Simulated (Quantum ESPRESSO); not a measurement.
# ordered Ga(1-x)In(x)P in the cubic cell, stepped through the share x of In, part 2 of 7

Wanted: a table for ordered Ga(1-x)In(x)P in the cubic cell against the share x of In, and what can be fitted to it.

Quantum ESPRESSO 7.5; plane-wave DFT, LDA, GBRV ultrasoft pseudopotentials.

So far. Step 2 (Relaxing cell and ions, 0):  The last row is no step: it is a fresh SCF in the final cell with a new plane-wave basis, +2 meV from the row before.

## 3. Ground state, 0

The self-consistent run of this member.

Contents of m0.scf.in:

```
&control
  prefix = 'm0.scf'
  outdir = './out'
  pseudo_dir = './pseudo'
  calculation = 'scf'
  tprnfor = .true.
/
&system
  ibrav = 0
  nat = 8
  ntyp = 2
  ecutwfc = 40
  ecutrho = 200
  occupations = 'fixed'
  nbnd = 52
/
&electrons
  conv_thr = 1e-09
  mixing_beta = 0.6
  electron_maxstep = 120
/
ATOMIC_SPECIES
  Ga  69.7230  ga_lda_v1.4.uspp.F.UPF
  P   30.9738  p_lda_v1.5.uspp.F.UPF
CELL_PARAMETERS angstrom
  5.39025070600000 0.00000000000000 0.00000000000000
  0.00000000000000 5.39025070600000 0.00000000000000
  0.00000000000000 0.00000000000000 5.39025070600000
ATOMIC_POSITIONS crystal
  Ga  0.000000000000 0.000000000000 0.000000000000
  Ga  0.500000000000 0.500000000000 0.000000000000
  Ga  0.500000000000 0.000000000000 0.500000000000
  Ga  0.000000000000 0.500000000000 0.500000000000
  P   0.250000000700 0.250000000700 0.250000000700
  P   0.749999999300 0.749999999300 0.250000000700
  P   0.749999999300 0.250000000700 0.749999999300
  P   0.250000000700 0.749999999300 0.749999999300
K_POINTS automatic
  6 6 6 0 0 0
```

Run with:

```
$ OMP_NUM_THREADS=1 mpirun -n 4 pw.x -nk 4 -in m0.scf.in > m0.scf.out
```

The log of the run:

```text
[banner, memory and clock lines left out]
Program PWSCF v.7.5 starts
[citation notice left out]

[...]
Message from routine setup:
[...]
bravais-lattice index     =            0
     lattice parameter (alat)  =      10.1861  a.u.
     unit-cell volume          =    1056.8747 (a.u.)^3
     number of atoms/cell      =            8
     number of atomic types    =            2
     number of electrons       =        96.00
     number of Kohn-Sham states=           52
     kinetic-energy cutoff     =      40.0000  Ry
     charge density cutoff     =     200.0000  Ry
     scf convergence threshold =      1.0E-09
     mixing beta               =       0.6000
     number of iterations used =            8  plain     mixing
     Exchange-correlation=  SLA  PZ   NOGX NOGC
                           (   1   1   0   0   0   0   0)

[...]
PseudoPot. # 1 for Ga read from file:
     ./pseudo/ga_lda_v1.4.uspp.F.UPF
     Pseudo is Ultrasoft + core correction, Zval = 19.0
     Generated by new atomic code, or converted to UPF format
     Using radial grid of  871 points,  6 beta functions with:
                l(1) =   0
                l(2) =   0
                l(3) =   1
                l(4) =   1
                l(5) =   2
                l(6) =   2
     Q(r) pseudized with  8 coefficients,  rinner =    1.250   1.250   1.250
                                                       1.250   1.250

     PseudoPot. # 2 for P  read from file:
     ./pseudo/p_lda_v1.5.uspp.F.UPF
     Pseudo is Ultrasoft + core correction, Zval =  5.0
     Generated by new atomic code, or converted to UPF format
     Using radial grid of  903 points,  6 beta functions with:
                l(1) =   0
                l(2) =   0
                l(3) =   1
                l(4) =   1
                l(5) =   2
                l(6) =   2
     Q(r) pseudized with  8 coefficients,  rinner =    1.300   1.300   1.300
                                                       1.300   1.300

     atomic species   valence    mass     pseudopotential
     Ga               19.00    69.72300     Ga( 1.00)
     P                 5.00    30.97380     P ( 1.00)

     24 Sym. Ops. (no inversion) found

[...]
number of k points=    20
[...]
Dense  grid:    50541 G-vectors     FFT dimensions: (  45,  45,  45)

     Smooth grid:    36137 G-vectors     FFT dimensions: (  45,  45,  45)

     Check: negative core charge=   -0.000001

     Initial potential from superposition of free atoms

     starting charge      91.9994, renormalised to      96.0000
     Starting wfcs are   64 randomized atomic wfcs

     per-process dynamical memory:    58.8 Mb

     Self-consistent Calculation

     iteration #  1     ecut=    40.00 Ry     beta= 0.60
     Davidson diagonalization with overlap
     ethr =  1.00E-02,  avg # of iterations =  3.5

     total energy              =   -1705.78941510 Ry
     estimated scf accuracy    <      27.94438592 Ry

     iteration #  2     ecut=    40.00 Ry     beta= 0.60
[...]
total energy              =   -1720.67482337 Ry
     estimated scf accuracy    <      17.62158876 Ry

     iteration #  3     ecut=    40.00 Ry     beta= 0.60
[...]
total energy              =   -1722.27027861 Ry
     estimated scf accuracy    <       1.35864828 Ry

     iteration #  4     ecut=    40.00 Ry     beta= 0.60
[...]
total energy              =   -1722.32344107 Ry
     estimated scf accuracy    <       0.18493422 Ry

     iteration #  5     ecut=    40.00 Ry     beta= 0.60
[...]
total energy              =   -1722.37273124 Ry
     estimated scf accuracy    <       0.00058168 Ry

     iteration #  6     ecut=    40.00 Ry     beta= 0.60
[...]
c_bands:  1 eigenvalues not converged
     c_bands:  1 eigenvalues not converged
[...]
total energy              =   -1722.37403100 Ry
     estimated scf accuracy    <       0.00041112 Ry

[...]
iteration #  9     ecut=    40.00 Ry     beta= 0.60
[...]
total energy              =   -1722.37395058 Ry
     estimated scf accuracy    <       0.00000180 Ry

     iteration # 10     ecut=    40.00 Ry     beta= 0.60
[...]
total energy              =   -1722.37395087 Ry
     estimated scf accuracy    <       0.00000020 Ry

     iteration # 11     ecut=    40.00 Ry     beta= 0.60
[...]
total energy              =   -1722.37395096 Ry
     estimated scf accuracy    <       0.00000001 Ry

     iteration # 12     ecut=    40.00 Ry     beta= 0.60
[...]
End of self-consistent calculation

          k = 0.0000 0.0000 0.0000 (  4553 PWs)   bands (ev):

   -85.8035 -85.8035 -85.8035 -85.8034 -85.8034 -85.8034 -85.8034 -85.8034
   -85.8034 -85.8034 -85.8034 -85.8034  -6.8681  -6.8681  -6.8681  -6.7389
    -6.7389  -6.7389  -6.6696  -6.6696  -6.6696  -6.6657  -6.6657  -6.6657
    -6.6657  -6.6657  -6.6657  -6.6277  -6.6277  -6.6033  -6.6033  -6.6032
    -4.8528  -1.6832  -1.6832  -1.6832   0.9147   0.9147   0.9147   5.1023
     5.1023   5.1023   5.1023   5.1023   5.1023   7.9285   7.9285   7.9285
     9.3605   9.3608   9.3611   9.8066

          k = 0.0000 0.0000 0.1667 (  4533 PWs)   bands (ev):

   -85.8035 -85.8034 -85.8034 -85.8033 -85.8033 -85.8033 -85.8033 -85.8033
   -85.8033 -85.8032 -85.8032 -85.8032  -6.8633  -6.8633  -6.8615  -6.7511
    -6.7343  -6.7343  -6.6727  -6.6727  -6.6711  -6.6711  -6.6708  -6.6708
    -6.6663  -6.6608  -6.6608  -6.6298  -6.6260  -6.6060  -6.6060  -6.6049
    -4.7260  -2.1579  -1.6569  -1.6569   0.9636   0.9636   1.5252   4.8300
     4.8300   4.8621   4.8621   5.2238   5.2238   7.0464   7.5766   7.5766
     9.3136   9.9215   9.9218   9.9410

[...]
highest occupied, lowest unoccupied level (ev):     7.9285    9.3136

!    total energy              =   -1722.37395096 Ry
     estimated scf accuracy    <          4.2E-10 Ry

     The total energy is the sum of the following terms:
     one-electron contribution =   -1572.46611729 Ry
     hartree contribution      =     819.79854127 Ry
     xc contribution           =    -214.90324043 Ry
     ewald contribution        =    -754.80313450 Ry

     convergence has been achieved in  12 iterations

     Forces acting on atoms (cartesian axes, Ry/au):

     atom    1 type  1   force =     0.00000000    0.00000000    0.00000000
     atom    2 type  1   force =     0.00000000    0.00000000    0.00000000
     atom    3 type  1   force =     0.00000000    0.00000000    0.00000000
     atom    4 type  1   force =     0.00000000    0.00000000    0.00000000
     atom    5 type  2   force =    -0.00000308   -0.00000308   -0.00000308
     atom    6 type  2   force =     0.00000308    0.00000308   -0.00000308
     atom    7 type  2   force =     0.00000308   -0.00000308    0.00000308
     atom    8 type  2   force =    -0.00000308    0.00000308    0.00000308

     Total force =     0.000011     Total SCF correction =     0.000003
     SCF correction compared to forces is large: reduce conv_thr to get better values

[...]
```

It took 42 s on 4 MPI ranks of Arm Neoverse V1, shared host; peak memory 0.46 GiB.

This step gave:

- free energy: -23434.0914 eV
- valence top, on the run's zero: 7.928 eV
- conduction bottom, on the run's zero: 9.314 eV
- gap by band count: 1.385 eV

(Part 2 of 7 ends here.)

[Logs are printed without paths, hosts, clocks, repeated set-up lines and the standing remarks that a program may print on its own settings, such as how far it seeks lower states.]

[Hosts, paths, dates, database ids (printed as entryN), source tags and the programs' standing remarks are cut or masked in the printed files.]

[Maps of the electrostatic potential energy from the unnamed code leave out the sawtooth potential of an applied field or a dipole correction, so their vacuum need not be flat; planar profiles and work functions include it.]
